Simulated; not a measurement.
# From PBE to G0W0: Si2MoAs4 (MoSi2N4-type monolayer)

Wanted: the fundamental gap of Si2MoAs4 (MoSi2N4-type monolayer) with a many-body correction, and what it costs.

Program: an electronic-structure code. Level of theory: PBE, then G0W0 on it, plane waves, PAW. Results are calculated unless marked as measured.

## (1) Starting point

The cell holds 7 atoms: 1 Mo, 4 As and 2 Si. Its edges and angles: a = 3.751 Å, b = 3.751 Å, c = 46.100 Å, α = 90.0°, β = 90.0°, γ = 120.0°. Vacuum lies along c.

As a file:

```cif
data_structure
_symmetry_space_group_name_H-M 'P 1'
_symmetry_Int_Tables_number 1
_cell_length_a 3.7514
_cell_length_b 3.7514
_cell_length_c 46.1000
_cell_angle_alpha 90.000
_cell_angle_beta 90.000
_cell_angle_gamma 120.000
_cell_volume 561.85
loop_
_atom_site_label
_atom_site_type_symbol
_atom_site_fract_x
_atom_site_fract_y
_atom_site_fract_z
_atom_site_occupancy
Mo1 Mo 0.00000 0.00000 0.50000 1
As2 As 0.33333 0.66667 0.53799 1
As3 As 0.33333 0.66667 0.46201 1
Si4 Si 0.33333 0.66667 0.58734 1
Si5 Si 0.33333 0.66667 0.41266 1
As6 As 0.66667 0.33333 0.60242 1
As7 As 0.66667 0.33333 0.39758 1
```

The start is a generated structure, not a measured one. The Coulomb interaction is cut off across the vacuum.

## (2) Relaxation

Gaps follow bond lengths, so the structure is brought to rest first.

This step: DFT, PBE, plane waves, PAW; PAW set soft_1.

input.yaml reads:

```yaml
crystal:
  lattice:
    - [3.7514251, 0.0, 0.0]
    - [-1.87571255, 3.248829437, 0.0]
    - [0.0, 0.0, 46.1]
  atoms:
    - { symbol: Mo, position: [0.0, 0.0, 0.5] }
    - { symbol: As, position: [0.3333333333, 0.6666666667, 0.5379935878] }
    - { symbol: As, position: [0.3333333333, 0.6666666667, 0.4620064122] }
    - { symbol: Si, position: [0.3333333333, 0.6666666667, 0.5873384902] }
    - { symbol: Si, position: [0.3333333333, 0.6666666667, 0.4126615098] }
    - { symbol: As, position: [0.6666666667, 0.3333333333, 0.6024241877] }
    - { symbol: As, position: [0.6666666667, 0.3333333333, 0.3975758123] }
  periodic: [true, true, false]
kpoints:
  mp_grid: { grid: [6, 6, 1] }
hamiltonian:
  xc: pbe
  pseudopotentials: { kind: paw, paw: { folder: soft_1 } }
scf:
  occupations: { method: fermi_dirac, width: 0.02 }
relax:
  f_tol: 0.01
  max_steps: 100
  cell: {}
```

On the command line:

```bash
$ dft run input.yaml --threads 4 --pin off --max-ram 17510MiB --backend cpu --events-out ev --progress --plain --runs-dir out
```

Numbers of over 12 decimals in the logs are rounded to 6 here.

Log:

```text
Engine: dft, aarch64-unknown-linux-gnu
Pseudopotentials: kind: paw
Pseudopotential: Mo, paw, valence charge 14, recommended cutoff 420 eV (normal), soft_1/Mo.paw
Pseudopotential: As, paw, valence charge 15, recommended cutoff 420 eV (normal), soft_1/As.paw
Pseudopotential: Si, paw, valence charge 4, recommended cutoff 420 eV (normal), soft_1/Si.paw
Functional definition: PBE
  parameter kappa = 0.804
  parameter beta = 0.066725
  exchange = pbe_x(kappa = kappa, mu = beta*pi^2/3)
  correlation = pbe_c(beta = beta)
Crystal: 7 atoms, lattice volume = 561.855 Å³
Basis set: ecut = 420 eV, 11063 PW (Γ), exchange–correlation on 54×54×640 points (8 copies of the dense FFT grid, shifted against one another)
Bands: 50, of which v1, the nominal top of the filled ones, is band 41 counted from 1 (40 counted from 0)
Symmetry: 12 space group operations
Space group: P-6m2 (ITA 187), of the structure as read, at distance tolerance 8.3e-5 Å
k-points: 7 of 36 (time reversal used)
Non-local potential: Mo, projectors of the file, l = 0: 3, l = 1: 2, l = 2: 2, l = 3: 1
Non-local potential: As, projectors of the file, l = 0: 2, l = 1: 2, l = 2: 3, l = 3: 1
Non-local potential: Si, projectors of the file, l = 0: 2, l = 1: 2, l = 2: 1
PAW form: soft (Blöchl's): semilocal exchange-correlation on the pseudo side does not see the compensation charge
PAW one-centre angular grid: Mo, 590 points (default); XC on 64 Gauss nodes
PAW one-centre angular grid: As, 590 points (default); XC on 64 Gauss nodes
PAW one-centre angular grid: Si, 110 points (default); XC on 64 Gauss nodes
Initial density: superposition of atomic densities (neutral atoms: chi_scale 0, normalization atom)
Initial wavefunctions: pseudopotential atomic-orbital guess
Functional: x = pbe(κ = 0.804, μ = 0.219515), c = pbe(β = 0.066725)
SCF iter   1: F=—  HF=-25652.456509 eV  |F-HF|=—  |Δ(HF+E_count)|=         —  Δρ=3.31e-2  dr2=1.13e1  ethr=3.10e-3  ⟨swp⟩=12.4  Hψ=1963  notcnv=0  defer=1
preconditioner: auto → LDOS  [insulator: Δε(μ)=0.119 eV  Ē_g=8.103 eV  σ=0.020 eV  W_gap=0.66  n_scr=70 (ndim 8)  ℏωp=9.1 eV  f_vac=0.707  D(μ)=1.91/eV (n_scr^D=10)  ε∞_Penn≈2.3  β→1.0]
SCF iter   2: F=—  HF=-25661.953715 eV  |F-HF|=—  |Δ(HF+E_count)|=    9.50e0  Δρ=8.96e-2  dr2=1.26e2  ethr=3.10e-3  ⟨swp⟩=5.0  Hψ=971  notcnv=0  defer=15  recentre
SCF iter   3: F=—  HF=-25651.099261 eV  |F-HF|=—  |Δ(HF+E_count)|=    1.09e1  Δρ=1.70e-2  dr2=2.75e0  ethr=3.10e-3  ⟨swp⟩=5.3  Hψ=978  notcnv=0  defer=15
SCF iter   4: F=—  HF=-25650.697661 eV  |F-HF|=—  |Δ(HF+E_count)|=   4.02e-1  Δρ=4.55e-3  dr2=1.92e-1  ethr=3.10e-3  ⟨swp⟩=3.0  Hψ=624  notcnv=0  defer=15
SCF iter   5: F=—  HF=-25650.660089 eV  |F-HF|=—  |Δ(HF+E_count)|=   3.76e-2  Δρ=2.02e-3  dr2=8.96e-2  ethr=2.35e-4  ⟨swp⟩=3.1  Hψ=639  notcnv=0  defer=15
SCF iter   6: F=—  HF=-25650.656663 eV  |F-HF|=—  |Δ(HF+E_count)|=   3.43e-3  Δρ=6.87e-4  dr2=3.80e-3  ethr=1.09e-4  ⟨swp⟩=2.1  Hψ=420  notcnv=0  defer=15
SCF iter   7: F=—  HF=-25650.655859 eV  |F-HF|=—  |Δ(HF+E_count)|=   8.04e-4  Δρ=1.52e-4  dr2=1.71e-4  ethr=4.64e-6  ⟨swp⟩=3.1  Hψ=617  notcnv=0  defer=15
SCF iter   8: F=—  HF=-25650.655960 eV  |F-HF|=—  |Δ(HF+E_count)|=   1.01e-4  Δρ=1.03e-4  dr2=1.26e-4  ethr=2.08e-7  ⟨swp⟩=3.4  Hψ=767  notcnv=0  defer=15
SCF iter   9: F=—  HF=-25650.655962 eV  |F-HF|=—  |Δ(HF+E_count)|=   1.76e-6  Δρ=4.38e-5  dr2=2.20e-5  ethr=1.54e-7  ⟨swp⟩=2.4  Hψ=422  notcnv=0  defer=15
SCF iter  10: F=—  HF=-25650.655999 eV  |F-HF|=—  |Δ(HF+E_count)|=   3.66e-5  Δρ=1.96e-5  dr2=6.58e-6  ethr=2.68e-8  ⟨swp⟩=2.6  Hψ=514  notcnv=0  defer=15
SCF iter  11: F=—  HF=-25650.655999 eV  |F-HF|=—  |Δ(HF+E_count)|=   9.88e-8  Δρ=4.81e-6  dr2=2.98e-7  ethr=8.02e-9  ⟨swp⟩=2.9  Hψ=460  notcnv=0  defer=15
SCF iter  12: F=-25650.655999 eV  HF=-25650.655999 eV  |F-HF|=2.43e-8  |Δ(HF+E_count)|=   2.33e-7  Δρ=1.08e-6  dr2=1.05e-8  ethr=1.22e-10  ⟨swp⟩=7.0  Hψ=1511  notcnv=0
SCF 1 converged in 12 iterations: F = -25650.655999 eV  dr2 = 1.05e-8
  greatest PAW one-centre occupation: 0.999 electrons in one spin orbital (limit 2), on the As atom at site 2 (counted from 0), in its partial waves of l = 2
relax step   1: F+E_penalty+E_count = -25650.65599885 eV  Δ(F+E_penalty+E_count) = +0.000e0 eV  max|allowed force component| = 3.753e0 eV/Å  Δτ_max = 0.0000 Å  P = -3.353 N/m  Ω = 561.855 Å³  fix = [c, alpha, beta]  reactions: c -0.000 N/m  (12 SCF iters, dr2 threshold 1.00e-7 eV, accepted)
[...]
relax step   2: F+E_penalty+E_count = -25652.41917204 eV  Δ(F+E_penalty+E_count) = -1.763e0 eV  max|allowed force component| = 1.476e0 eV/Å  Δτ_max = 0.1946 Å  P = -4.479 N/m  Ω = 554.361 Å³  energy of the carried Pulay correction = +2.362e-4 eV  fix = [c, alpha, beta]  reactions: c -0.000 N/m  (9 SCF iters, dr2 threshold 7.00e-7 eV, accepted)
[...]
relax step   3: F+E_penalty+E_count = -25652.79432754 eV  Δ(F+E_penalty+E_count) = -3.752e-1 eV  max|allowed force component| = 1.149e0 eV/Å  Δτ_max = 0.1942 Å  P = -1.401 N/m  Ω = 526.709 Å³  energy of the carried Pulay correction = +1.136e-3 eV  fix = [c, alpha, beta]  reactions: c -0.000 N/m  (9 SCF iters, dr2 threshold 7.00e-7 eV, accepted)
[...]
relax step   4: F+E_penalty+E_count = -25652.93849598 eV  Δ(F+E_penalty+E_count) = -1.442e-1 eV  max|allowed force component| = 1.299e-1 eV/Å  Δτ_max = 0.0646 Å  P = -0.805 N/m  Ω = 526.341 Å³  energy of the carried Pulay correction = +1.148e-3 eV  fix = [c, alpha, beta]  reactions: c -0.000 N/m  (8 SCF iters, dr2 threshold 7.00e-7 eV, accepted)
[...]
relax step   5: F+E_penalty+E_count = -25652.94195968 eV  Δ(F+E_penalty+E_count) = -3.464e-3 eV  max|allowed force component| = 1.162e-2 eV/Å  Δτ_max = 0.0105 Å  P = -0.196 N/m  Ω = 524.233 Å³  energy of the carried Pulay correction = +1.219e-3 eV  fix = [c, alpha, beta]  reactions: c -0.000 N/m  (6 SCF iters, dr2 threshold 7.00e-7 eV, accepted)
[...]
relax step   6: F+E_penalty+E_count = -25652.94211010 eV  Δ(F+E_penalty+E_count) = -1.504e-4 eV  max|allowed force component| = 4.779e-3 eV/Å  Δτ_max = 0.0021 Å  P = +0.006 N/m  Ω = 523.281 Å³  energy of the carried Pulay correction = +1.251e-3 eV  fix = [c, alpha, beta]  reactions: c +0.000 N/m  (6 SCF iters, dr2 threshold 2.55e-8 eV, accepted)
[...]
relax step   7: F+E_penalty+E_count = -25652.94095486 eV  Δ(F+E_penalty+E_count) = +1.155e-3 eV  max|allowed force component| = 4.768e-3 eV/Å  Δτ_max = 0.0000 Å  P = +0.002 N/m  Ω = 523.281 Å³  fix = [c, alpha, beta]  reactions: c +0.000 N/m  stress off target by 1.52e-3 N/m on what of the cell is left free  SCF on the basis re-selected at this cell (its energy is not comparable with the rows above)  (8 SCF iters)
basis re-selected at this cell: Δ(F+E_penalty+E_count) = +1.155e-3 eV, ΔP = -0.005 N/m vs the last step (what re-selecting the basis moved, of the pressure what is left beyond the Pulay correction that the steps carried, after the strain that the cell walked since its last selection, with what the two solves' SCF thresholds leave and, on support functions, any second-order correction that the steps lacked; it is no measure of the basis error at this ecutwfc). The dense FFT grid was sized anew with the basis: this SCF ran on 25×25×320 points, the steps before it on 27×27×320, so part of this shift can come from that change (see relax.cell in the input reference). [rest of the remark cut]
SCF converged after 8 iterations
Free energy (F): -25652.940955 eV
Harris-Foulkes:  -25652.940955 eV  (|F-HF|=1.78e-10)
Internal energy: -25652.940955 eV  (E = F + TS)
E sigma→0 (E₀):  -25652.940955 eV
Entropy (-TS):   -0.000000 eV (-0.000 meV/atom)
Fermi energy:    -4.539839 eV
--- Per-component energies (eV) ---
  E_band       = -2313.399132
  E_kinetic    = 892.225130
  E_local      = -418954.752910  (includes V_loc(G=0)·N_el)
  E_nonlocal   = -1377.457792
  E_hartree    = 209174.579081
  E_xc         = -569.823552
  E_vxc        = -608.987019  (∫ρ·V_xc dr)
  E_paw        = -12289.678046  (= ΣΔE_a)
  E_vpaw       = -613.584426  (= ΣTr[D̂ρ^β])
  E_aug_tail   = 0.000093  (compensation charges beyond the density's cutoff)
  E_ewald      = 197471.967042
  E_smearing   = -0.000000  (= −TS)
  E_closure    = 0.000000  (closes the sum)
  Σ components = -25652.940955   (vs F -25652.940955, Δ=0.00e0)
--- Forces (eV/Å), atoms counted from 1 ---
  atom   1  Mo    -0.00000000     0.00000000     0.00000000
  atom   2  As    -0.00000000     0.00000000     0.00052375
  atom   3  As     0.00000000     0.00000000    -0.00052375
  atom   4  Si     0.00000000     0.00000000     0.00040058
  atom   5  Si     0.00000000     0.00000000    -0.00040058
  atom   6  As     0.00000000     0.00000000    -0.00476760
  atom   7  As     0.00000000    -0.00000000     0.00476760
  max |Σ_I F_I| component: 5.56e-17 eV/Å
--- 2D stress c σ (N/m, compression-positive) ---
        0.001521      -0.000000      -0.000000
       -0.000000       0.001521      -0.000000
       -0.000000      -0.000000       0.000000
  P = ½ c Tr σ = 0.0015 N/m
--- Relaxed structure (6 steps of the walk, 6 accepted, 1 SCFs on fresh bases) ---
  F+E_penalty+E_count = -25652.94095486 eV   max|allowed force component| = 4.768e-3 eV/Å   (the final SCF, on the basis selected at the relaxed cell)
  cell:  # Å, volume = 523.2809 Å³
    - [3.620359, -7.275624160717912e-18, 0]
    - [-1.810180, 3.135323, 0]
    - [0, 0, 46.1]
  atoms:
    - { symbol: Mo, position: [-4.758098676895717e-17, -5.286776307823467e-17, 0.500000] }
    - { symbol: As, position: [0.333333, 0.666667, 0.532403] }
    - { symbol: As, position: [0.333333, 0.666667, 0.467597] }
    - { symbol: Si, position: [0.333333, 0.666667, 0.583479] }
    - { symbol: Si, position: [0.333333, 0.666667, 0.416521] }
    - { symbol: As, position: [0.666667, 0.333333, 0.607584] }
    - { symbol: As, position: [0.666667, 0.333333, 0.392416] }
```

Elapsed: 37 s, on 4 threads of Arm Neoverse V1, shared host; peak memory 1 GiB.

Relaxation path:

```csv
step,energy less that of the first step (eV),largest force component (eV/Å),volume (Å³)
1,0.0000,3.7531,561.85
2,-1.7632,1.4760,554.36
3,-2.1383,1.1486,526.71
4,-2.2825,0.1299,526.34
5,-2.2860,0.0116,524.23
6,-2.2861,0.0048,523.28
7*,-2.2850,0.0048,523.28
```

Relaxation steps marked * repeat the geometry before them on a plane-wave basis chosen anew for their cell, so energy and pressure can jump there.

Forces are held to the 12 operations that the run works with; a distortion that breaks them can't arise in this run.

```csv
cell as run,before,after,change
a (Å),3.751,3.620,-3.5 %
b (Å),3.751,3.620,-3.5 %
```

The atoms that moved most (Å, along periodic axes as changes of fractional coordinates times the final cell, across vacuum about the mean position):

```csv
atom,dx,dy,dz,length
As3,0.000,0.000,0.258,0.258
As2,0.000,0.000,-0.258,0.258
As6,0.000,0.000,0.238,0.238
As7,0.000,0.000,-0.238,0.238
Si5,0.000,0.000,0.178,0.178
Si4,0.000,0.000,-0.178,0.178
```

## (3) The PBE band structure

Levels along a band path, at the cheap level, show where the edges lie and whether the meshes to come will hold them.

The cell differs from the one that the last finished run ended in (c 46.100 → 43.000 Å).

input.yaml reads:

```yaml
crystal:
  lattice:
    - [3.620359107, 0.0, 0.0]
    - [-1.8101795535, 3.1353229575, 0.0]
    - [0.0, 0.0, 43.0]
  atoms:
    - { symbol: Mo, position: [0.0, 0.0, 0.5] }
    - { symbol: As, position: [0.3333333333, 0.6666666667, 0.5347391276] }
    - { symbol: As, position: [0.3333333333, 0.6666666667, 0.4652608724] }
    - { symbol: Si, position: [0.3333333333, 0.6666666667, 0.5894971082] }
    - { symbol: Si, position: [0.3333333333, 0.6666666667, 0.4105028918] }
    - { symbol: As, position: [0.6666666667, 0.3333333333, 0.615340177] }
    - { symbol: As, position: [0.6666666667, 0.3333333333, 0.384659823] }
  periodic: [true, true, false]
kpoints:
  mp_grid: { grid: [6, 6, 1] }
  band_path:
    path:
      - [0, 0, 0]
      - [0.5, 0, 0]
      - [0.3333333333333, 0.3333333333333, 0]
      - [0, 0, 0]
    npoints: 10
hamiltonian:
  xc: pbe
  pseudopotentials: { kind: paw, paw: { folder: soft_1 } }
scf:
  occupations: { method: fermi_dirac, width: 0.02 }
  n_extra_bands: 6
output:
  eigenvalues: true
  forces: true
  stress: true
  write_density: true
  write_potential: true
  elf: true
  volumetric_format: npy
```

Log:

```text
[...]
Crystal: 7 atoms, lattice volume = 488.093 Å³
Basis set: ecut = 420 eV, 9407 PW (Γ), exchange–correlation on 50×50×576 points (8 copies of the dense FFT grid, shifted against one another)
Bands: 47, of which v1, the nominal top of the filled ones, is band 41 counted from 1 (40 counted from 0)
Symmetry: 12 space group operations
[...]
k-points: 7 of 36 (time reversal used)
[...]
SCF iter   1: F=—  HF=-25654.129263 eV  |F-HF|=—  |Δ(HF+E_count)|=         —  Δρ=2.94e-2  dr2=5.63e0  ethr=3.10e-3  ⟨swp⟩=12.6  Hψ=1817  notcnv=0
[...]
SCF iter  10: F=-25652.940953 eV  HF=-25652.940953 eV  |F-HF|=3.17e-8  |Δ(HF+E_count)|=   4.01e-7  Δρ=1.96e-6  dr2=3.32e-8  ethr=1.22e-10  ⟨swp⟩=24.3  Hψ=3716  notcnv=0
SCF 1 converged in 10 iterations: F = -25652.940953 eV  dr2 = 3.32e-8
[...]
NSCF: frozen V_eff on 31 k-points
WARN: The output density's exchange-correlation potential varies sharply where the density is thin. Do not read a vacuum level from v_tot or v_xc, or from such a field of the output density. On a cell that repeats whose density bears no net charge and no dipole along the vacuum's axis use v_es (v_loc + v_h of the components); under efield.dipole_correction with no amplitude use v_es + v_field, which holds any externa [...]
SCF converged after 10 iterations
Free energy (F): -25652.940953 eV
[...]
Internal energy: -25652.940953 eV  (E = F + TS)
E sigma→0 (E₀):  -25652.940953 eV
Entropy (-TS):   -0.000000 eV (-0.000 meV/atom)
Fermi energy:    -4.540039 eV
[...]
--- Forces (eV/Å), atoms counted from 1 ---
  atom   1  Mo     0.00000000    -0.00000000     0.00000000
  atom   2  As     0.00000000    -0.00000000     0.00046822
  atom   3  As    -0.00000000    -0.00000000    -0.00046822
  atom   4  Si    -0.00000000    -0.00000000     0.00042928
  atom   5  Si    -0.00000000    -0.00000000    -0.00042928
  atom   6  As     0.00000000     0.00000000    -0.00477641
  atom   7  As     0.00000000     0.00000000     0.00477641
  max |Σ_I F_I| component: 9.61e-17 eV/Å
--- 2D stress c σ (N/m, compression-positive) ---
        0.001421       0.000000       0.000000
        0.000000       0.001421       0.000000
        0.000000       0.000000       0.000000
  P = ½ c Tr σ = 0.0014 N/m
--- Band table (eV; the first three rows and the last of 7) ---
  k-point 0: bands = [... 37 lower, -5.5586, -5.5174, -5.5174, -5.0331, -2.4875, -2.4836, -2.1939, -2.1939, ... 2 higher]
  k-point 1: bands = [... 37 lower, -6.1569, -6.0413, -5.7801, -5.2157, -2.9715, -2.9077, -2.1744, -2.0195, ... 2 higher]
  k-point 2: bands = [... 37 lower, -6.7220, -6.0989, -6.0356, -5.6597, -3.4615, -3.2898, -3.2276, -3.0027, ... 2 higher]
  k-point 6: bands = [... 37 lower, -6.6913, -6.6870, -6.5752, -4.8367, -4.2434, -3.8263, -2.8987, -2.4818, ... 2 higher]
```

Elapsed: 17 s, on 4 threads; peak memory 1.1 GiB; 66 s of CPU time.

This step gave:

```
filled bands                    : 41
gap                             : 0.5934 eV
valence top at                  : K
conduction bottom at            : K
least direct gap                : 0.5934 eV
cell height                     : 43 Å
thickness between outer atoms   : 9.919 Å
ionisation potential (top face) : 4.837 eV
electron affinity (top face)    : 4.243 eV
```

The gap is direct, at (0.333, 0.333, 0.000).

Electronic bands along the path, in eV, zero at the top of the highest nominally filled band:

```csv
point,band 38,band 39,band 40,band 41,band 42,band 43,band 44,band 45
Γ,-0.72,-0.68,-0.68,-0.20,2.35,2.35,2.64,2.64
halfway,-1.58,-1.53,-1.15,-0.67,1.59,1.76,2.11,2.27
M,-2.15,-1.25,-0.84,-0.65,1.31,1.36,1.41,1.53
halfway,-2.12,-1.85,-1.32,-0.30,0.81,1.24,1.57,2.38
K,-1.85,-1.85,-1.74,0.00,0.59,1.01,1.94,2.35
halfway,-1.82,-1.63,-1.02,-0.73,1.57,1.79,2.11,2.73
Γ,-0.72,-0.68,-0.68,-0.20,2.35,2.35,2.64,2.64
```

Valence density in the ca plane at fractional y = 0.667, with atoms of As and Si within 0.2 Å of it. It is the smooth field of the valence electrons, not physical close to the nuclei.

Values in e/Å³, 5 rows by 16 columns, each cell a mean:
```
 0  0  0  0  0  0  0  0  0  0  0  0  0  0  0  0
 0  0  0  0  0  0  0  0  0  0  0  0  0  0  0  0
 0  0  0  0  0  0  1  6  1  1  6  1  0  0  0  0
 0  0  0  0  0  0  1 15  1  1 15  1  0  0  0  0
 0  0  0  0  0  0  0  1  0  0  1  0  0  0  0  0
```
Columns run along c (16.0 Å, from fractional 0.30 to 0.67 of the cell), rows up along a (3.6 Å). Atoms in or near the plane, at fractional coordinates: As at (0.53, 0.33), As at (0.47, 0.33), Si at (0.59, 0.33), Si at (0.41, 0.33).

Electrostatic potential energy in the ca plane at fractional y = 0.667, with atoms of As and Si within 0.2 Å of it. With pseudopotentials it is smooth inside the atoms' cores, unlike the true potential.

Values in eV, 5 rows by 16 columns, each cell a mean:
```
  0   0  -1  -7  -8  -3  -1  -2 -10 -10  -2  -1  -3  -8  -7  -1
  0   0  -1  -5  -8  -7  -3  -7  -8  -8  -7  -3  -7  -8  -5  -1
  0   0   0  -3 -22 -28 -13 -12 -12 -12 -12 -13 -28 -22  -3   0
  0   0   0  -3 -26 -29 -16  -4 -13 -13  -4 -16 -29 -26  -3   0
  0   0  -1  -3 -11 -15  -6 -15  -8  -8 -15  -6 -15 -11  -3  -1
```
Columns run along c (16.0 Å, from fractional 0.30 to 0.67 of the cell; values clipped at the 3rd and 97th percentile), rows up along a (3.6 Å). Atoms in or near the plane, at fractional coordinates: As at (0.53, 0.33), As at (0.47, 0.33), Si at (0.59, 0.33), Si at (0.41, 0.33).

[end of part 1 of 2]

[Paths, hosts, dates, memory and timing lines, banners, echoed tables and standing remarks are left out of the program output.]

[Logs are printed without paths, hosts, clocks, repeated set-up lines and the standing remarks that a program may print on its own settings, such as how far it seeks lower states.]

[Runs of the session that timed out or met a known fault of the program may be left out.]

[Cells called generated may have been cut or substituted from an entry of the Crystallography Open Database or the Materials Project.]

[Hosts, paths, dates, database ids (printed as entryN), source tags and the programs' standing remarks are cut or masked in the printed files.]
